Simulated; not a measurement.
# BeInH3 (model cell, started as cubic perovskite with Be in the octahedra): phonon inputs changed, part 2 of 2

Wanted: the effect of changed and faulty phonon settings on BeInH3 (model cell, started as cubic perovskite with Be in the octahedra).

DFT LDA, scalar-relativistic, plane waves, PAW; PAW set soft_1.

So far, highest frequency on the path or at a solved wavevector (cm⁻¹): step 3 (phonons on a q mesh) 994.

The structure was built from a prototype and need not be the compound's stable phase.

### 4. Test: finite displacements in the unit cell alone

The change under test: finite displacements in the unit cell alone. Against the base run the input also has a cap on SCF iterations.

This step: DFT LDA, scalar-relativistic, plane waves, PAW.

input.yaml

```yaml
crystal:
  lattice:
    - [3.5304351694, 0.0, 0.0]
    - [0.0, 3.5304351694, 0.0]
    - [0.0, 0.0, 3.5304351694]
  atoms:
    - { symbol: In, position: [0.0, 0.0, 0.0] }
    - { symbol: Be, position: [0.5, 0.5, 0.5] }
    - { symbol: H, position: [0.5, 0.5, 0.0] }
    - { symbol: H, position: [0.5, 0.0, 0.5] }
    - { symbol: H, position: [0.0, 0.5, 0.5] }
kpoints:
  mp_grid: { grid: [12, 12, 12] }
hamiltonian:
  xc: lda
  pseudopotentials: { kind: paw, paw: { folder: soft_1 }, xc_functional: pbe }
scf:
  occupations: { method: methfessel_paxton, width: 0.2 }
  max_iter: 50
output:
  eigenvalues: true
phonons:
  method: fd
```

Command:

```console
$ dft run input.yaml --threads 4 --pin off --max-ram 16384MiB --backend cpu --events-out ev --progress --plain --runs-dir out
```

Numbers of over 12 decimals in the logs are rounded to 6 here.

Log:

```text
Error: invalid value for `phonons.supercell`: required by the finite-displacement method on a deck with neither qmesh nor qpoints — the diagonal repeat sets the real-space truncation of the force constants; set supercell: [n1, n2, n3], or qmesh: [n1, n2, n3] to solve the wavevectors of that mesh each in its own smallest supercell, or method: dfpt for the supercell-free response
```

It took 0.02 s on 4 threads of Arm Neoverse V1, shared host; peak memory 0.031 GiB.

The program refused the input before any cycle.

The program's message: “Error: invalid value for `phonons.supercell`: required by the finite-displacement method on a deck with neither qmesh nor qpoints — the diagonal repeat sets the real-space truncation of the force cons …”

The fault put into the input: finite displacements without a supercell.

### 5. Test: cold smearing 0.2 eV

The change under test: cold smearing 0.2 eV. Smearing changes how the states near the Fermi level or the gap screen a displacement. Against the base run the input also has a 2×2×2 q mesh.

This step: DFT LDA, scalar-relativistic, plane waves, PAW; PAW set soft_1.

input.yaml, the sections that differ from step 4:

```yaml
scf:
  occupations: { method: cold, width: 0.2 }
phonons:
  method: dfpt
  qmesh: [2, 2, 2]
  temperatures: { t_max: 1000, t_step: 50 }
  qpath:
    path:
      - [[0.0, 0.0, 0.0], [0.0, 0.5, 0.0], [0.5, 0.5, 0.0], [0.0, 0.0, 0.0], [0.5, 0.5, 0.5], [0.0, 0.5, 0.0]]
      - [[0.5, 0.5, 0.5], [0.5, 0.5, 0.0]]
    npoints: 10
# crystal, kpoints, hamiltonian, output: as in step 4
```

Log:

```text
[...]
Crystal: 5 atoms, lattice volume = 44.003 Å³
Basis set: ecut = 420 eV, 847 PW (Γ), exchange–correlation on 48×48×48 points (8 copies of the dense FFT grid, shifted against one another)
Bands: 14, of which v1, the nominal top of the filled ones, is band 9 counted from 1 (8 counted from 0)
Symmetry: 48 space group operations
k-points: 84 of 1728
[...]
SCF iter   1: F=—  HF=-5590.871398 eV  |F-HF|=—  |Δ(HF+E_count)|=         —  Δρ=4.95e-2  dr2=1.30e0  ethr=3.10e-3  ⟨swp⟩=5.3  Hψ=6779  notcnv=0
[...]
SCF iter   9: F=-5590.348935 eV  HF=-5590.348935 eV  |F-HF|=1.82e-12  |Δ(HF+E_count)|=  4.55e-12  S|Δr|=    0.00e0  Δρ=1.61e-8  dr2=1.31e-13  ethr=1.00e-12  ⟨swp⟩=8.7  Hψ=5622  notcnv=0
SCF 1 converged in 9 iterations: F = -5590.348935 eV  dr2 = 1.31e-13
[...]
SCF iter   6: F=-5590.348935 eV  HF=-5590.348935 eV  |F-HF|=6.37e-12  |Δ(HF+E_count)|=  3.64e-12  S|Δr|=    0.00e0  Δρ=1.73e-7  dr2=7.11e-12  ethr=1.00e-12  ⟨swp⟩=2.0  Hψ=2164  notcnv=0
SCF 2 converged in 6 iterations: F = -5590.348935 eV  dr2 = 7.11e-12
[...]
SCF converged after 9 iterations
[...]
Free energy (F): -5590.348935 eV
[...]
Internal energy: -5590.350441 eV  (E = F + TS)
E sigma→0 (E₀):  -5590.349437 eV
Entropy (-TS):   0.001507 eV (0.301 meV/atom)
Fermi energy:    8.205049 eV
[...]
--- Band table (eV; the first three rows and the last of 84) ---
  k-point 0: bands = [... 5 lower, -3.3775, 6.6905, 6.6905, 8.6744, 8.6744, 8.6744, 9.2956, 17.7297, ... 1 higher]
  k-point 1: bands = [... 5 lower, -3.2974, 5.8748, 6.7027, 8.6239, 8.7653, 8.7653, 10.2878, 17.2407, ... 1 higher]
  k-point 2: bands = [... 5 lower, -3.0556, 4.4813, 6.7366, 8.6722, 9.0347, 9.0347, 12.0027, 16.2861, ... 1 higher]
  k-point 83: bands = [... 5 lower, 3.4505, 3.4505, 3.4505, 6.5492, 7.4338, 7.5408, 7.5408, 7.5408, ... 1 higher]
[...]
ASR residual: 7.420e-6 → 0.000e0 eV/Å²; symmetrization residual: 1.559e-6 eV/Å²
  ASR residual per site (eV/Å²): 2.30e-6 2.40e-6 7.42e-6 7.42e-6 7.42e-6
[...]
--- Phonons (arbitrary-q DFPT): 4 irreducible q on the 2×2×2 mesh ---
[...]
interpolated dispersion: 62 rows × 15 modes
[...]
```

Elapsed: 78 s, on 4 threads; peak memory 0.81 GiB; 5 min of CPU time.

Numbers from this step:

```
sum-rule residual before enforcement                    : 7.42e-6 eV/Å²
lowest frequency on the path                            : -708.2 cm⁻¹
highest frequency on the path or at a solved wavevector : 989.0 cm⁻¹
highest optical mode at the zone centre (no LO-TO term) : 861.5 cm⁻¹
lowest optical zone-centre mode                         : -598.9 cm⁻¹
lowest mode on the q mesh (acoustic modes at Γ apart)   : -708.2 cm⁻¹
```

Frequencies (cm⁻¹) solved at each irreducible wavevector; negative means imaginary. Frequencies by wavevector, by row:

```csv
q in reciprocal lattice units,star,mode 1,mode 2,mode 3,mode 4,mode 13,mode 14,mode 15
0 0 0,1,-598.9,-598.9,-598.9,0,861.5,861.5,861.5
0 0 -0.5,3,-456.1,-456.1,45.8,45.8,752.3,752.3,830.4
0 -0.5 -0.5,3,-708.2,-520.3,-185.3,-79.2,655,850.4,989
-0.5 -0.5 -0.5,1,-590,-590,93.2,93.2,703.2,703.2,956.2
```

Patterns of degenerate modes are one choice out of their space. The modes at Γ (shares of kinetic energy by element, %) (negative means imaginary):

```csv
mode,frequency (cm⁻¹),symmetry,In %,Be %,H %
1,-598.9,T1u,0,23,77
2,-598.9,T1u,0,23,77
3,-598.9,T1u,0,23,77
4,0.0,acoustic,91,7,2
5,0.0,acoustic,91,7,2
6,0.0,acoustic,91,7,2
7,184.2,T1u,9,68,23
8,184.2,T1u,9,68,23
9,184.2,T1u,9,68,23
10,740.1,T2u,0,0,100
11,740.1,T2u,0,0,100
12,740.1,T2u,0,0,100
13,861.5,T1u,0,2,98
14,861.5,T1u,0,2,98
15,861.5,T1u,0,2,98
```

With cold smearing 0.2 eV the modes at Γ move by up to 5.6 cm⁻¹.

### 6. What came out

```yaml
highest_optical_mode_at_the_zone_centre_no_lo_to_term_base: 860 cm⁻¹
lowest_optical_zone_centre_mode_base: -599 cm⁻¹
highest_optical_mode_at_the_zone_centre_no_lo_to_term_cold_smearing_0p2_ev: 862 cm⁻¹
lowest_optical_zone_centre_mode_cold_smearing_0p2_ev: -599 cm⁻¹
```

In words: With finite displacements in the unit cell alone the run was refused at the start: finite displacements without a supercell. With cold smearing 0.2 eV the modes at Γ move by up to 5.6 cm⁻¹. The base run itself has imaginary modes: it ran to its end, but the structure is not a minimum. With no gap, or one that is small against the smearing, the frequencies hang on the k mesh and the smearing, most of all near Kohn anomalies. The PAW files were made for PBE and serve the other functionals too. The starting cell was built on a prototype and not taken from a measurement, so the phase need not exist. These are harmonic frequencies at zero temperature: anharmonic shifts, linewidths and thermal expansion are left out.

[Logs are printed without paths, hosts, clocks, repeated set-up lines and the standing remarks that a program may print on its own settings, such as how far it seeks lower states.]

[Hosts, paths, dates, database ids (printed as entryN), source tags and the programs' standing remarks are cut or masked in the printed files.]
